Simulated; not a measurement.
# Barriers and T(E) in Si/CoSi2, part 3 of 5

Wanted: barrier heights, local density of states and T(E) for Si/CoSi2. The semiconductor is Si diamond(111), undoped, with its far face capped by hydrogen, and the metal is CoSi2 fluorite(111) turned by 180 degrees (type B), in direct contact. After relaxation the nearest pair at the metal is Si–Si at 2.39 Å, along the normal. The common net has a side of 3.868 Å, which strains the semiconductor by +0.0 % and the metal by +2.1 %, against typed lattice constants near PBE's. The first steps treat the bulk crystals alone.

PBE DFT, plane waves, PAW files (the session's first sound run).

So far. Step 4 (Relaxing the interfaces): The largest force component on a free atom ends at 0.0034 eV/Å. At one or more of this run's solves the program warned of density in the dipole ramp over its bound, where dipole, forces and levels can be off.

### 5. T(E) from the semiconductor into the metal, atomic planes in the barrier 6, gap between the electrodes 11.86 Å

This step: PBE DFT, plane waves, PAW files; ballistic transmission by layer matching between semi-infinite leads.

System of this step: Si/CoSi2. The cell holds 54 atoms: 44 Si, 9 Co and 1 H. Cell: a = 3.868 Å, b = 3.868 Å, c = 96.237 Å, α = 90.0°, β = 90.0°, γ = 120.0°. Regions: left electrode, 20 atoms (20 Si); barrier, 6 atoms (6 Si); right electrode, 27 atoms (18 Si and 9 Co). Vacuum lies along c.

The semiconductor is one lead and the metal the other. The lead's open channels mark its band edges against the Fermi level.

input.yaml

```yaml
crystal:
  lattice:
    - [3.868, 0.0, 0.0]
    - [-1.934, 3.3497862618, 0.0]
    - [0.0, 0.0, 96.2372199901]
  atoms:
    - { symbol: Si, position: [0.66666667, 0.33333333, 0.1610603465] }
    - { symbol: Si, position: [0.0, 0.0, 0.1692641216] }
    - { symbol: Si, position: [0.0, 0.0, 0.1938754467] }
    - { symbol: Si, position: [0.33333333, 0.66666667, 0.2020792217] }
    - { symbol: Si, position: [0.33333333, 0.66666667, 0.2266905468] }
    - { symbol: Si, position: [0.66666667, 0.33333333, 0.2348943218] }
    - { symbol: Si, position: [0.66666667, 0.33333333, 0.2595056469] }
    - { symbol: Si, position: [0.0, 0.0, 0.267709422] }
    - { symbol: Si, position: [0.0, 0.0, 0.2923207471] }
    - { symbol: Si, position: [0.33333333, 0.66666667, 0.3005245221] }
    - { symbol: Si, position: [0.33333333, 0.66666667, 0.3251358472] }
    - { symbol: Si, position: [0.66666667, 0.33333333, 0.3333396222] }
    - { symbol: Si, position: [0.66666667, 0.33333333, 0.3579509473] }
    - { symbol: Si, position: [0.0, 0.0, 0.3661547224] }
    - { symbol: Si, position: [0.0, 0.0, 0.3907660475] }
    - { symbol: Si, position: [0.33333333, 0.66666667, 0.3989698225] }
    - { symbol: Si, position: [0.33333333, 0.66666667, 0.4235811476] }
    - { symbol: Si, position: [0.66666667, 0.33333333, 0.4317849226] }
    - { symbol: Si, position: [0.66666667, 0.33333333, 0.4563869968] }
    - { symbol: Si, position: [0.0, 0.0, 0.4645853872] }
    - { symbol: Si, position: [0.0, 0.0, 0.4891962349] }
    - { symbol: Si, position: [0.33333333, 0.66666667, 0.4973889592] }
    - { symbol: Si, position: [0.33333333, 0.66666667, 0.5220023873] }
    - { symbol: Si, position: [0.66666667, 0.33333333, 0.5301923009] }
    - { symbol: Si, position: [0.66666667, 0.33333333, 0.5548480286] }
    - { symbol: Si, position: [0.0, 0.0, 0.5630269763] }
    - { symbol: Si, position: [0.0, 0.0, 0.5878466674] }
    - { symbol: Co, position: [0.66666667, 0.33333333, 0.5943625452] }
    - { symbol: Si, position: [0.33333333, 0.66666667, 0.6007810152] }
    - { symbol: Si, position: [0.66666667, 0.33333333, 0.6172504592] }
    - { symbol: Co, position: [0.33333333, 0.66666667, 0.6248748074] }
    - { symbol: Si, position: [0.0, 0.0, 0.6324991556] }
    - { symbol: Si, position: [0.33333333, 0.66666667, 0.6489685996] }
    - { symbol: Co, position: [0.0, 0.0, 0.6565929478] }
    - { symbol: Si, position: [0.66666667, 0.33333333, 0.664217296] }
    - { symbol: Si, position: [0.0, 0.0, 0.68068674] }
    - { symbol: Co, position: [0.66666667, 0.33333333, 0.6883110882] }
    - { symbol: Si, position: [0.33333333, 0.66666667, 0.6959354365] }
    - { symbol: Si, position: [0.66666667, 0.33333333, 0.7124048805] }
    - { symbol: Co, position: [0.33333333, 0.66666667, 0.7200292287] }
    - { symbol: Si, position: [0.0, 0.0, 0.7276535769] }
    - { symbol: Si, position: [0.33333333, 0.66666667, 0.7441230209] }
    - { symbol: Co, position: [0.0, 0.0, 0.7517473691] }
    - { symbol: Si, position: [0.66666667, 0.33333333, 0.7593717173] }
    - { symbol: Si, position: [0.0, 0.0, 0.7758411613] }
    - { symbol: Co, position: [0.66666667, 0.33333333, 0.7834655095] }
    - { symbol: Si, position: [0.33333333, 0.66666667, 0.7910898578] }
    - { symbol: Si, position: [0.66666667, 0.33333333, 0.8075593018] }
    - { symbol: Co, position: [0.33333333, 0.66666667, 0.81518365] }
    - { symbol: Si, position: [0.0, 0.0, 0.8228079982] }
    - { symbol: Si, position: [0.33333333, 0.66666667, 0.8392774422] }
    - { symbol: Co, position: [0.0, 0.0, 0.8469017904] }
    - { symbol: Si, position: [0.66666667, 0.33333333, 0.8545261386] }
    - { symbol: H, position: [0.66666667, 0.33333333, 0.1454738614] }
kpoints:
  mp_grid: { grid: [8, 8, 1] }
scf:
  occupations: { method: fermi_dirac, width: 0.1 }
  max_iter: 150
hamiltonian:
  xc: pbe
efield:
  axis: 3
  dipole_correction: true
output:
  transmission:
    kmesh: [12, 12]
    e_range: [-2.5, 2.5]
    de: 0.05
    leads: [[8, 10], [39, 42]]
  dos: { projected: true, e_range: [-6, 5], de: 0.05 }
  write_potential: true
  write_density: true
  volumetric_format: npy
  elf: true
```

Launch:

```console
$ dft run input.yaml --threads 8 --pin off --max-ram 24576MiB --backend cpu --events-out ev --progress --plain --runs-dir out
```

Numbers of over 12 decimals in the logs are rounded to 6 here.

Output:

```text
[...]
Crystal: 54 atoms, lattice volume = 1246.943 Å³
Basis set: ecut = 420 eV, 24585 PW (Γ)
Bands: 219, of which v1, the nominal top of the filled ones, is band 165 counted from 1 (164 counted from 0)
Symmetry: 6 space group operations
[...]
k-points: 10 of 64 (time reversal used)
[...]
SCF iter   1: F=—  HF=-74137.494219 eV  |F-HF|=—  |Δ(HF+E_count)|=         —  Δρ=6.52e-3  dr2=1.25e1  ethr=1.77e-3  p=-0.068 e·Å  D=-9.92e-3 V/Å  ΔV_dip=0.96 eV  dr2_dipole=6.28e-1  V_vac-E_F(+/−)=4.62/3.67 eV  ⟨swp⟩=9.6  Hψ=12214  notcnv=0  defer=88
[...]
SCF iter  17: F=-74137.399239 eV  HF=-74137.399239 eV  |F-HF|=1.32e-8  |Δ(HF+E_count)|=   2.29e-7  Δρ=9.43e-7  dr2=3.33e-8  ethr=3.03e-11  p=-0.042 e·Å  D=-6.08e-3 V/Å  ΔV_dip=0.58 eV  dr2_dipole=1.32e-10  V_vac-E_F(+/−)=4.96/4.38 eV  ⟨swp⟩=18.2  Hψ=8640  notcnv=0
SCF 1 converged in 17 iterations: F = -74137.399239 eV  dr2 = 3.33e-8
[...]
transmission: 112 of 1064 steps passed
transmission: 215 of 1064 steps passed
[...]
transmission: 1064 of 1064 steps passed
WARN: The output density's exchange-correlation potential varies sharply where the density is thin. Do not read a vacuum level from v_tot or v_xc, or from such a field of the output density. On a cell that repeats whose density bears no net charge and no dipole along the vacuum's axis use v_es (v_loc + v_h of the components); under efield.dipole_correction with no amplitude use v_es + v_field, which holds any externa [...]
SCF converged after 17 iterations
Free energy (F): -74137.399239 eV
[...]
Internal energy: -74137.011869 eV  (E = F + TS)
E sigma→0 (E₀):  -74137.205554 eV
Entropy (-TS):   -0.387371 eV (-7.174 meV/atom)
Fermi energy:    4.878070 eV
Dipole field:    D = -0.006083 V/Å  (p = -0.041920 e·Å, saw-weighted, corrected)
Work function:   Φ+ = 4.9604 eV   Φ− = 4.3750 eV
[...]
--- Band table (eV; the first three rows and the last of 10) ---
  k-point 0: bands = [... 161 lower, 6.0805, 6.0970, 6.1489, 6.2016, 6.2410, 6.2892, 6.3610, 6.4502, ... 50 higher]
  k-point 1: bands = [... 161 lower, 5.7020, 5.7669, 5.9905, 6.1519, 6.3212, 6.3577, 6.4227, 6.5218, ... 50 higher]
  k-point 2: bands = [... 161 lower, 4.7715, 4.7850, 5.0958, 5.3658, 5.4150, 5.7049, 5.7843, 5.8331, ... 50 higher]
  k-point 9: bands = [... 161 lower, 4.0556, 4.1890, 4.3190, 4.4141, 4.4222, 4.4571, 4.4656, 4.9501, ... 50 higher]
--- Transmission ---
  basis      : 121 plane waves across, 56 finite elements along
  points     : 19, standing for a mesh of 12 x 12
  energies   : 101 from -2.500000 to 2.500000 eV about the Fermi level, 0.050000 eV apart; the leads are filled to 0.000000 eV, and channels, transmission and decay are at 0.000000 eV
  crystal 0  : Si2, at the sites [8, 10], period 3.1580 Å, over 41.05 Å; its Hamiltonian steps by up to 11.9 meV
    offset         : up to 0.0000 Å between an atom of the period and one for which it stands
    channels       : 0.000000e0 a spin
    conductance    : none, the energies end too early or step too widely for 300 K: set another output.transmission.e_range or a lower de, or, where they end at an eighth of basis.ecutwfc, a higher one
    slowest decay  : 0.0741 /Å at (0.0000, 0.0000)
  crystal 1  : Si2Co1, at the sites [39, 42], period 3.0525 Å, over 25.44 Å; its Hamiltonian steps by up to 7.3 meV
[...]
channels       : 1.270833e0 a spin
[...]
slowest decay  : 0.0674 /Å at (0.4167, 0.0833)
  junction   : crystal 0 to crystal 1, 36.03 to 67.77 Å
    transmission   : 0.000000e0 a spin
[...]
```

Wall time 3.9 min (8 threads of Arm Neoverse V2, shared host); peak memory 9.7 GiB; 29 min of CPU time.

Reading the cycles: dr2 is the Hartree energy of the density residual (eV), the measure of convergence; HF is the Harris–Foulkes estimate of the energy, which meets the free energy F at convergence.

Numbers from this step:

- free energy: -74137.3992 eV
- Fermi energy: 4.878 eV
- level to which the leads are filled: 0 eV from the Fermi level
- transmission at the Fermi level (a spin, zone mean): 0
- channels of the lower lead: 0
- channels of the upper lead: 1.271
- potential step in the lower lead: 11.9 meV
- potential step in the upper lead: 7.3 meV
- work function, upper face: 4.960 eV
- work function, lower face: 4.375 eV
- dipole moment: -0.04192 e·Å
- dipole field: -0.006083 V/Å

One spin. Table of transmission, zone mean by energy, zero at the Fermi level:

| energy (eV) | transmission, zone mean |
| --- | --- |
| -2.400 | 0.651 |
| -2.200 | 0.706 |
| -2.000 | 0.712 |
| -1.900 | 0.778 |
| -1.800 | 0.756 |
| -1.600 | 0.787 |
| -1.500 | 0.846 |
| -1.400 | 0.411 |
| -1.200 | 0.274 |
| -1.000 | 0.233 |
| -0.950 | 0.261 |
| -0.800 | 0.162 |
| -0.600 | 0.129 |
| -0.400 | 0.0535 |
| -0.200 | 0 |
| 0.000 | 0 |
| 0.200 | 0 |
| 0.400 | 0 |
| 0.600 | 0.0308 |
| 0.800 | 0 |
| 1.000 | 0.0649 |
| 1.200 | 0.116 |
| 1.400 | 0.0485 |
| 1.600 | 0.249 |
| 1.800 | 0.327 |
| 2.000 | 0.459 |
| 2.200 | 0.733 |
| 2.400 | 0.937 |

One spin. Open channels, zone mean against energy, zero at the Fermi level:

| energy (eV) | lower lead | upper lead |
| --- | --- | --- |
| -2.50 | 1.63 | 1.40 |
| -2.35 | 1.76 | 1.19 |
| -2.25 | 1.72 | 1.23 |
| -2.10 | 1.55 | 1.59 |
| -1.95 | 1.59 | 1.41 |
| -1.80 | 1.47 | 2.10 |
| -1.70 | 1.30 | 1.88 |
| -1.55 | 1.34 | 1.98 |
| -1.40 | 1.02 | 1.24 |
| -1.30 | 0.854 | 1.36 |
| -1.15 | 0.604 | 1.67 |
| -1.00 | 0.646 | 1.63 |
| -0.90 | 0.396 | 1.59 |
| -0.75 | 0.312 | 1.88 |
| -0.60 | 0.271 | 1.94 |
| -0.45 | 0.146 | 1.79 |
| -0.35 | 0.104 | 1.79 |
| -0.20 | 0 | 1.60 |
| -0.05 | 0 | 1.35 |
| 0.00 | 0 | 1.27 |
| 0.05 | 0 | 1.27 |
| 0.20 | 0 | 1.23 |
| 0.35 | 0 | 1.02 |
| 0.45 | 0.0417 | 0.986 |
| 0.60 | 0.208 | 0.986 |
| 0.75 | 0.333 | 0.736 |
| 0.90 | 0.458 | 0.639 |
| 1.00 | 0.583 | 0.597 |
| 1.15 | 0.75 | 0.597 |
| 1.30 | 0.986 | 0.556 |
| 1.40 | 1.03 | 0.569 |
| 1.55 | 1.36 | 0.799 |
| 1.70 | 1.57 | 0.924 |
| 1.80 | 1.99 | 0.965 |
| 1.95 | 1.99 | 1.30 |
| 2.10 | 2.15 | 1.47 |
| 2.25 | 2.28 | 1.62 |
| 2.35 | 2.16 | 1.92 |
| 2.50 | 2.03 | 1.83 |

Projected DOS an atom over height of the atomic layer and energy from the Fermi level. Layers: H Si Si Si Si Si Si Si Si Si Si Si Si Si Si Si Si Si Si Si Si Si Si Si Si Si Si Si Co Si Si Co Si Si Co Si Si Co Si Si Co Si Si Co Si Si Co Si Si Co Si Si Co Si; projections on atoms miss part of the total, and the computed bands can run out at the top of the range; a column is the mean of 4 neighbouring layers, the last of those left over.

Ten even steps from '_' (0.00 states/eV) to '@' (2.49 states/eV), each cell a mean:
```
____________________________
............................
......::..::....::::..::::..
::::--::::::::..............
............................
::::::::::::::..::::::::....
..::::::::::................
__........________________::
__________________________..
______________..__........::
______________::....::....==
____________..==--::==::::==
__............**----**----@@
..::::::::::..%%++==%%====##
::::::::::::::==::::--::::++
::::::::----::::::::--::::--
::::::::::::::::::::::::::::
..::::::::::::------==----::
::............::::::::::::..
______________............__
______________............__
________________....__....__
```
Columns: height of the atomic layer (Å) from 16.1 to 81.9 (not evenly spaced); rows upwards: energy from the Fermi level (eV) from -6 to 5.

Valence density in the ca plane at fractional y = 0.333, with atoms of Si and Co and H within 0.2 Å of it. It is the smooth field of the valence electrons, not physical close to the nuclei.

Ten steps, logarithmic in the rise over the least value, from '0' (0.0 e/Å³) to '9' (1.2 e/Å³), each cell a mean:
```
00000000000000000023455677765434556554345677
00000000000000000135777777765333344433335677
00000000000000000247998756765322233322234676
00000000000000000247998755765322233322234676
00000000000000000135777777765322334433235677
00000000000000000123456677765434455544345677
00000000000000000011234567765445667765445667
00000000000000000000123456665555678776555666
00000000000000000000123456665555678876555666
00000000000000000001234566665445677765445666
```
Columns run along c (16.0 Å, from fractional 0.07 to 0.24 of the cell), rows up along a (3.9 Å). Atoms in or near the plane, at fractional coordinates: Si at (0.16, 0.67), Si at (0.23, 0.67), H at (0.15, 0.67).

Electrostatic potential energy in the ca plane at fractional y = 0.333, with atoms of Si and Co and H within 0.2 Å of it. With pseudopotentials it is smooth inside the atoms' cores, unlike the true potential.

Ten even steps from '0' (-56 eV) to '9' (8 eV), each cell a mean:
```
99999888999988899999998889998889999999998888
99998534798743689999985347985347999999987436
99986101588400279999961004861004899999983002
99986100488300269999961004861004899999983002
99997424788632589999984237884236899999986325
99999878999887899999998789998788999999998878
99999999999999999999999999999999999999999999
99998999999999999999999988999999889999889999
99998999999999989999998988999999889998889999
99999999999999999999999999999999999999999999
```
Columns run along c (16.0 Å, from fractional 0.51 to 0.67 of the cell; values clipped at the 3rd and 97th percentile), rows up along a (3.9 Å). Atoms in or near the plane, at fractional coordinates: Si at (0.53, 0.67), Si at (0.55, 0.67), Co at (0.59, 0.67), Si at (0.62, 0.67), Si at (0.66, 0.67).

ELF in the ca plane at fractional y = 0.333, with atoms of Si and Co and H within 0.2 Å of it. It is the smooth field of the valence electrons, not physical close to the nuclei.

Ten even steps from '0' (0.00 × 1e-1) to '9' (10.00 × 1e-1), each cell a mean:
```
00000000000000002578764578874111345531113688
00000000000000037999997446763100111110003676
00000000000000168999999523453000000000002443
00000000000000269999999533342000000000002442
00000000000000147999998435763100011100003576
00000000000000013688865578873111245431113688
00000000000000000122212478764223578763223578
00000000000000000000001256653334789975333456
00000000000000000000000246543334799975333455
00000000000000000011112467764223578864223577
```
Columns run along c (16.0 Å, from fractional 0.07 to 0.24 of the cell), rows up along a (3.9 Å). Atoms in or near the plane, at fractional coordinates: Si at (0.16, 0.67), Si at (0.23, 0.67), H at (0.15, 0.67).

The semiconductor's channels close between -0.25 and +0.40 eV. In the worse lead the potential repeats within 12 meV, which the program lets pass.

(Continued in part 4 of 5.)

[Logs are printed without paths, hosts, clocks, repeated set-up lines and the standing remarks that a program may print on its own settings, such as how far it seeks lower states.]

[Hosts, paths, dates, database ids (printed as entryN), source tags and the programs' standing remarks are cut or masked in the printed files.]
